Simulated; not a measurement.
# KBiO3 (model cell, started as cubic perovskite with Bi in the octahedra): following an unstable mode, part 2 of 3

Aim: this structure of KBiO3 (model cell, started as cubic perovskite with Bi in the octahedra) is to be tested for unstable modes, and one is followed downhill.

DFT PBEsol, scalar-relativistic, plane waves, PAW; PAW set soft_1.

So far, highest frequency on the path or at a solved wavevector (cm⁻¹): step 2 (the dispersion) 651. Also lowest frequency on the path (cm⁻¹): step 2 -139.

The structure was built from a prototype and need not be the compound's stable phase.

## (4) The mode frozen in, largest atomic shift 0.32 Å

The atoms are moved along the unstable eigenvector, the largest shift by 0.32 Å, with the cell fixed.

Contents of input.yaml:

```yaml
crystal:
  lattice:
    - [4.2031162942, 4.2031162942, 0.0]
    - [4.2031162942, 0.0, 4.2031162942]
    - [4.2031162942, 0.0, -4.2031162942]
  atoms:
    - { symbol: K, position: [0.0, 0.0, 0.0] }
    - { symbol: K, position: [0.0, 0.5, 0.5] }
    - { symbol: Bi, position: [0.5, 0.25, 0.75] }
    - { symbol: Bi, position: [0.5, 0.75, 0.25] }
    - { symbol: O, position: [0.4461651417, 0.0538348583, 0.0538348583] }
    - { symbol: O, position: [0.5538348583, 0.4461651417, 0.4461651417] }
    - { symbol: O, position: [0.0, 0.5269174291, -0.0269174291] }
    - { symbol: O, position: [0.0, -0.0269174291, 0.5269174291] }
    - { symbol: O, position: [0.5, -0.0269174291, 0.5269174291] }
    - { symbol: O, position: [0.5, 0.5269174291, -0.0269174291] }
kpoints:
  mp_grid: { grid: [8, 8, 8] }
hamiltonian:
  xc: pbesol
  pseudopotentials: { kind: paw, paw: { folder: soft_1 }, xc_functional: pbe }
scf:
  occupations: { method: methfessel_paxton, width: 0.2 }
output:
  forces: true
  stress: true
  eigenvalues: true
```

The run is started by

```
$ dft run input.yaml --threads 4 --pin off --max-ram 16384MiB --backend cpu --events-out ev --progress --plain --runs-dir out
```

Numbers of over 12 decimals in the logs are rounded to 6 here.

Log:

```text
[...]
Crystal: 10 atoms, lattice volume = 148.506 Å³
Basis set: ecut = 420 eV, 2891 PW (Γ), exchange–correlation on 80×80×80 points (8 copies of the dense FFT grid, shifted against one another)
Bands: 52, of which v1, the nominal top of the filled ones, is band 42 counted from 1 (41 counted from 0)
Symmetry: 8 space group operations
[...]
k-points: 95 of 512
[...]
k-point 0: bands = [... 38 lower, 6.2038, 6.2296, 6.9498, 7.0360, 7.0469, 12.2333, 12.2592, 12.2666, ... 6 higher]
  k-point 1: bands = [... 38 lower, 6.2139, 6.2410, 6.9106, 6.9813, 7.0133, 11.3652, 12.5327, 12.5337, ... 6 higher]
  k-point 2: bands = [... 38 lower, 6.2672, 6.3173, 6.7937, 6.8721, 6.9935, 10.3509, 13.1686, 13.2176, ... 6 higher]
  k-point 94: bands = [... 38 lower, 6.0466, 6.0466, 6.6136, 6.6136, 9.4030, 9.4030, 14.0443, 14.0443, ... 6 higher]
[key lines of the parts left out:]
SCF converged after 9 iterations
Free energy (F): -30882.181030 eV
Fermi energy:    7.000946 eV
P = ⅓ Tr σ = -0.7558 GPa (-7.558 kbar)
```

The job ended after 12 s (4 threads of Arm Neoverse V2, shared host; peak memory 0.82 GiB; 48 s of CPU time).

This step gave:

```yaml
pressure: -0.7558 GPa
energy_from_the_undistorted_cell: -10.62 meV/atom
```

The energy, extrapolated to zero smearing, is -10.62 meV/atom against the undistorted cell.

The run ends at a pressure of -0.76 GPa, with forces up to 0.10 eV/Å.

## (5) Energy along the mode, all amplitudes (two of the runs are shown above)

An imaginary frequency means negative curvature, so the energy should fall and then rise again as anharmonic terms take over.

Numbers from this step:

```yaml
depth_at_the_lowest_point_sampled: 10.62 meV/atom
largest_atomic_shift_at_that_point: 0.32 Å
```

Energy from the parent against largest atomic shift:

```
largest atomic shift (Å)  energy from the parent (meV/atom)
                   0.000                                  0
                   0.040                             -0.308
                   0.080                              -1.20
                   0.140                              -3.37
                   0.220                              -7.03
                   0.320                              -10.6
                   0.450                              -7.60
                   0.600                               19.4
```

Displacement at unit largest shift by atom:

```
atom   x (Å)   y (Å)   z (Å)   size
  K1   0.000   0.000   0.000  0.000
  K2   0.000   0.000   0.000  0.000
 Bi3   0.000   0.000   0.000  0.000
 Bi4   0.000   0.000   0.000  0.000
  O5   0.707  -0.707   0.000  1.000
  O6  -0.707   0.707   0.000  1.000
  O7   0.000   0.000   0.707  0.707
  O8   0.000   0.000  -0.707  0.707
  O9   0.000   0.000  -0.707  0.707
 O10   0.000   0.000   0.707  0.707
```

The lowest of the steps tried is at 0.32 Å, 10.6 meV/atom below the parent; the bottom of the well need not coincide with a step.

## (6) Relaxation from the frozen mode

Starting from the lowest point found, all atoms and the cell are let go, so that strain and other modes of the same symmetry can join in.

Edit input.yaml of step 4 so:

```diff
@@ -27 +27,6 @@
   eigenvalues: true
+relax:
+  adjacent_minimum: "off"
+  f_tol: 0.002
+  max_steps: 120
+  cell: { stress_tol: 0.03 }
```

Log:

```text
[...]
Crystal: 10 atoms, lattice volume = 148.506 Å³
Basis set: ecut = 420 eV, 2891 PW (Γ), exchange–correlation on 80×80×80 points (8 copies of the dense FFT grid, shifted against one another)
Bands: 52, of which v1, the nominal top of the filled ones, is band 42 counted from 1 (41 counted from 0)
Symmetry: 8 space group operations
[...]
k-points: 95 of 512
[...]
SCF iter   1: F=—  HF=-30884.761771 eV  |F-HF|=—  |Δ(HF+E_count)|=         —  Δρ=6.22e-2  dr2=6.02e0  ethr=3.10e-3  ⟨swp⟩=9.1  Hψ=23249  notcnv=0  defer=40
[...]
SCF iter   9: F=-30882.181030 eV  HF=-30882.181030 eV  |F-HF|=1.91e-8  |Δ(HF+E_count)|=   1.22e-6  S|Δr|=    0.00e0  Δρ=6.33e-6  dr2=9.38e-8  ethr=1.19e-10  ⟨swp⟩=14.2  Hψ=29766  notcnv=0
SCF 1 converged in 9 iterations: F = -30882.181030 eV  dr2 = 9.38e-8
[...]
relax step   1: F+E_penalty+E_count = -30882.18102963 eV  Δ(F+E_penalty+E_count) = +0.000e0 eV  max|allowed force component| = 1.007e-1 eV/Å  Δτ_max = 0.0000 Å  P = -0.756 GPa  Ω = 148.506 Å³  (9 SCF iters, dr2 threshold 1.00e-7 eV, accepted)
Crystal: 10 atoms, lattice volume = 146.844 Å³
Basis set: ecut = 420 eV, 2811 PW (Γ), exchange–correlation on 80×80×80 points (8 copies of the dense FFT grid, shifted against one another)
[...]
SCF iter   5: F=-30882.201427 eV  HF=-30882.201427 eV  |F-HF|=4.87e-8  |Δ(HF+E_count)|=   7.04e-7  S|Δr|=    0.00e0  Δρ=1.54e-5  dr2=2.21e-7  ethr=1.19e-9  ⟨swp⟩=9.4  Hψ=22958  notcnv=0
SCF 2 converged in 5 iterations: F = -30882.201427 eV  dr2 = 2.21e-7
[...]
relax step   2: F+E_penalty+E_count = -30882.20142695 eV  Δ(F+E_penalty+E_count) = -2.040e-2 eV  max|allowed force component| = 5.261e-2 eV/Å  Δτ_max = 0.0318 Å  P = +0.198 GPa  Ω = 146.844 Å³  energy of the carried Pulay correction = +3.206e-3 eV  (5 SCF iters, dr2 threshold 1.00e-6 eV, accepted)
Crystal: 10 atoms, lattice volume = 146.697 Å³
Basis set: ecut = 420 eV, 2809 PW (Γ), exchange–correlation on 80×80×80 points (8 copies of the dense FFT grid, shifted against one another)
[...]
SCF iter   5: F=-30882.207262 eV  HF=-30882.207262 eV  |F-HF|=2.04e-8  |Δ(HF+E_count)|=   1.54e-7  S|Δr|=    0.00e0  Δρ=7.89e-6  dr2=3.73e-8  ethr=1.19e-9  ⟨swp⟩=8.3  Hψ=21208  notcnv=0
SCF 3 converged in 5 iterations: F = -30882.207262 eV  dr2 = 3.73e-8
relax step   3: F+E_penalty+E_count = -30882.20726228 eV  Δ(F+E_penalty+E_count) = -5.835e-3 eV  max|allowed force component| = 5.290e-2 eV/Å  Δτ_max = 0.0200 Å  P = +0.210 GPa  Ω = 146.697 Å³  energy of the carried Pulay correction = +3.490e-3 eV  (5 SCF iters, dr2 threshold 1.00e-6 eV, accepted)
[...]
relax step   4: F+E_penalty+E_count = -30882.20950322 eV  Δ(F+E_penalty+E_count) = -2.241e-3 eV  max|allowed force component| = 2.340e-3 eV/Å  Δτ_max = 0.0287 Å  P = -0.085 GPa  Ω = 146.886 Å³  energy of the carried Pulay correction = +3.125e-3 eV  (6 SCF iters, dr2 threshold 2.01e-7 eV, accepted)
[...]
relax step   5: F+E_penalty+E_count = -30882.20978402 eV  Δ(F+E_penalty+E_count) = -2.808e-4 eV  max|allowed force component| = 4.247e-4 eV/Å  Δτ_max = 0.0011 Å  P = -0.004 GPa  Ω = 146.769 Å³  energy of the carried Pulay correction = +3.352e-3 eV  (4 SCF iters, dr2 threshold 4.26e-8 eV, accepted)
[...]
relax step   6: F+E_penalty+E_count = -30882.20661900 eV  Δ(F+E_penalty+E_count) = +3.165e-3 eV  max|allowed force component| = 4.297e-4 eV/Å  Δτ_max = 0.0000 Å  P = -0.045 GPa  Ω = 146.769 Å³  stress off target by 6.95e-2 GPa  SCF on the basis re-selected at this cell (its energy is not comparable with the rows above)  (6 SCF iters)
[...]
relax step   7: F+E_penalty+E_count = -30882.20677475 eV  Δ(F+E_penalty+E_count) = -1.558e-4 eV  max|allowed force component| = 2.545e-4 eV/Å  Δτ_max = 0.0009 Å  P = -0.000 GPa  Ω = 146.697 Å³  energy of the carried Pulay correction = +1.405e-4 eV  (4 SCF iters, dr2 threshold 1.21e-8 eV, accepted)
[...]
SCF iter   4: F=-30882.206628 eV  HF=-30882.206628 eV  |F-HF|=2.18e-11  |Δ(HF+E_count)|=  1.82e-11  S|Δr|=    0.00e0  Δρ=1.04e-7  dr2=1.12e-11  ethr=1.00e-12  ⟨swp⟩=8.9  Hψ=21060  notcnv=0
SCF 8 converged in 4 iterations: F = -30882.206628 eV  dr2 = 1.12e-11
relax step   8: F+E_penalty+E_count = -30882.20662848 eV  Δ(F+E_penalty+E_count) = +1.463e-4 eV  max|allowed force component| = 2.807e-4 eV/Å  Δτ_max = 0.0000 Å  P = -0.001 GPa  Ω = 146.697 Å³  stress off target by 3.17e-3 GPa  SCF on the basis re-selected at this cell (its energy is not comparable with the rows above)  (4 SCF iters)
[...]
SCF converged after 4 iterations
[...]
Free energy (F): -30882.206628 eV
[...]
Internal energy: -30882.217917 eV  (E = F + TS)
E sigma→0 (E₀):  -30882.209451 eV
Entropy (-TS):   0.011288 eV (1.129 meV/atom)
Fermi energy:    7.168194 eV
[...]
--- Forces (eV/Å), atoms counted from 1 ---
  atom   1  K      0.00028071    -0.00028071    -0.00000000
  atom   2  K     -0.00028071     0.00028071     0.00000000
  atom   3  Bi    -0.00000000    -0.00000000    -0.00000000
  atom   4  Bi     0.00000000    -0.00000000    -0.00000000
  atom   5  O      0.00008335    -0.00008335     0.00000000
  atom   6  O     -0.00008335     0.00008335    -0.00000000
  atom   7  O      0.00000000     0.00000000    -0.00023750
  atom   8  O      0.00000000     0.00000000     0.00023750
  atom   9  O     -0.00000000     0.00000000     0.00023750
  atom  10  O      0.00000000     0.00000000    -0.00023750
  max |Σ_I F_I| component: 1.73e-18 eV/Å
--- Stress (GPa, compression-positive) ---
       -0.000354      -0.001057      -0.000000
       -0.001057      -0.000354       0.000000
       -0.000000       0.000000      -0.003174
  P = ⅓ Tr σ = -0.0013 GPa (-0.013 kbar)
--- Band table (eV; the first three rows and the last of 95) ---
  k-point 0: bands = [... 38 lower, 6.3476, 6.4521, 7.0254, 7.1761, 7.2100, 12.3358, 12.3402, 12.5289, ... 6 higher]
  k-point 1: bands = [... 38 lower, 6.3495, 6.4690, 6.9977, 7.1304, 7.2002, 11.5341, 12.5901, 12.7827, ... 6 higher]
  k-point 2: bands = [... 38 lower, 6.4194, 6.5256, 6.9149, 7.0238, 7.2292, 10.5167, 13.2519, 13.3728, ... 6 higher]
  k-point 94: bands = [... 38 lower, 6.2098, 6.2098, 6.7428, 6.7428, 9.5461, 9.5461, 14.1322, 14.1322, ... 6 higher]
--- Relaxed structure (6 steps of the walk, 6 accepted, 2 SCFs on fresh bases) ---
  F+E_penalty+E_count = -30882.20662848 eV   max|allowed force component| = 2.807e-4 eV/Å   (the final SCF, on the basis selected at the relaxed cell)
  cell:  # Å, volume = 146.6966 Å³
    - [4.169305, 4.169305, 0.0]
    - [4.195873, -0.026568, 4.166419]
    - [4.195873, -0.026568, -4.166419]
  atoms:
    - { symbol: K, position: [0.00365092, -0.00365092, -0.00365092] }
    - { symbol: K, position: [-0.00365092, 0.503651, 0.503651] }
    - { symbol: Bi, position: [0.500000, 0.250000, 0.750000] }
    - { symbol: Bi, position: [0.500000, 0.750000, 0.250000] }
    - { symbol: O, position: [0.437766, 0.062234, 0.062234] }
    - { symbol: O, position: [0.562234, 0.437766, 0.437766] }
    - { symbol: O, position: [4.336808689942018e-19, 0.535056, -0.035056] }
    - { symbol: O, position: [4.336808689942018e-19, -0.035056, 0.535056] }
    - { symbol: O, position: [0.500000, -0.035056, 0.535056] }
    - { symbol: O, position: [0.500000, 0.535056, -0.035056] }
```

Run time: 82 s. Hardware: 4 threads; peak memory 0.85 GiB; 5.4 min of CPU time.

The steps of the relaxation:

```csv
step,energy less that of the first step (eV),largest force component (eV/Å),pressure (GPa),volume (Å³)
1,0.0000,0.1007,-0.76,148.51
2,-0.0204,0.0526,0.20,146.84
3,-0.0262,0.0529,0.21,146.70
4,-0.0285,0.0023,-0.08,146.89
5,-0.0288,0.0004,0.00,146.77
6*,-0.0256,0.0004,-0.05,146.77
7,-0.0257,0.0003,0.00,146.70
8*,-0.0256,0.0003,0.00,146.70
```

Relaxation steps marked * repeat the geometry before them on a plane-wave basis chosen anew for their cell, so energy and pressure can jump there.

Forces are held to the 8 operations that the run works with; a distortion that breaks them can't arise in this run.

```
conventional cell, symmetrised  before  after  change
                         a (Å)   5.944  5.896  -0.8 %
                         b (Å)   8.406  8.333  -0.9 %
                         c (Å)   5.944  5.971  +0.5 %
              volume (Å³/atom)   14.85  14.67  -1.2 %
```

The atoms that moved most (Å, as changes of fractional coordinates times the final cell):

| atom | dx | dy | dz | length |
| --- | --- | --- | --- | --- |
| O10 | 0.000 | 0.000 | 0.068 | 0.068 |
| O7 | 0.000 | 0.000 | 0.068 | 0.068 |
| O9 | 0.000 | 0.000 | -0.068 | 0.068 |
| O8 | 0.000 | 0.000 | -0.068 | 0.068 |
| O6 | -0.035 | 0.035 | 0.000 | 0.050 |
| O5 | 0.035 | -0.035 | 0.000 | 0.050 |
| K2 | 0.015 | -0.015 | 0.000 | 0.022 |
| K1 | -0.015 | 0.015 | 0.000 | 0.022 |

Numbers from this step:

```
pressure        : -0.001294 GPa
volume per atom : 14.67 Å³
```

The distorted start has space group Imma; the relaxation ends in Imma.

## (7) The new phase in its own primitive cell

The relaxed structure is symmetrised, reduced to its primitive cell and relaxed tightly, as its phonons need.

input.yaml, the sections that differ from step 6:

```yaml
crystal:
  lattice:
    - [-2.9481436464, 4.1664193856, 2.9857162122]
    - [2.9481436464, -4.1664193856, 2.9857162122]
    - [2.9481436464, 4.1664193856, -2.9857162122]
  atoms:
    - { symbol: K, position: [0.7463490832, 0.9963490832, 0.75] }
    - { symbol: K, position: [0.2536509168, 0.0036509168, 0.25] }
    - { symbol: Bi, position: [0.0, 0.5, 0.5] }
    - { symbol: Bi, position: [0.5, 0.5, 0.0] }
    - { symbol: O, position: [0.812234032, 0.562234032, 0.25] }
    - { symbol: O, position: [0.187765968, 0.437765968, 0.75] }
    - { symbol: O, position: [0.285055891, 0.5, 0.285055891] }
    - { symbol: O, position: [0.714944109, 0.5, 0.714944109] }
    - { symbol: O, position: [0.714944109, 0.0, 0.214944109] }
    - { symbol: O, position: [0.285055891, 0.0, 0.785055891] }
relax:
  adjacent_minimum: "off"
  f_tol: 0.001
  max_steps: 60
  cell: { stress_tol: 0.01 }
# kpoints, hamiltonian, scf, output: as in step 6
```

Log:

```text
[...]
Crystal: 10 atoms, lattice volume = 146.697 Å³
Basis set: ecut = 420 eV, 2809 PW (Γ), exchange–correlation on 80×80×80 points (8 copies of the dense FFT grid, shifted against one another)
Bands: 52, of which v1, the nominal top of the filled ones, is band 42 counted from 1 (41 counted from 0)
Symmetry: 8 space group operations
[...]
k-points: 95 of 512
[...]
- { symbol: Bi, position: [0.0, 0.500000, 0.500000] }
    - { symbol: Bi, position: [0.500000, 0.500000, 0.0] }
    - { symbol: O, position: [0.812234, 0.562234, 0.250000] }
    - { symbol: O, position: [0.187766, 0.437766, 0.750000] }
    - { symbol: O, position: [0.285056, 0.500000, 0.285056] }
    - { symbol: O, position: [0.714944, 0.500000, 0.714944] }
    - { symbol: O, position: [0.714944, -2.7755575615628914e-17, 0.214944] }
    - { symbol: O, position: [0.285056, 2.7755575615628914e-17, 0.785056] }
[key lines of the parts left out:]
SCF converged after 6 iterations
Free energy (F): -30882.206628 eV
Fermi energy:    7.168195 eV
P = ⅓ Tr σ = -0.0013 GPa (-0.013 kbar)
```

Run time: 25 s. Hardware: 4 threads; peak memory 0.84 GiB; 100 s of CPU time.

Little changed from the start: no atom moved by 0.005 Å and no cell edge by 0.1 %.

This step gave:

```yaml
pressure: -0.001291 GPa
```

The largest force component left is 0.40 meV/Å and the pressure is -0.001 GPa, within the tolerances set. The cell now holds 14.67 Å³/atom.

(Part 2 of 3 ends here.)

[Logs are printed without paths, hosts, clocks, repeated set-up lines and the standing remarks that a program may print on its own settings, such as how far it seeks lower states.]

[Hosts, paths, dates, database ids (printed as entryN), source tags and the programs' standing remarks are cut or masked in the printed files.]
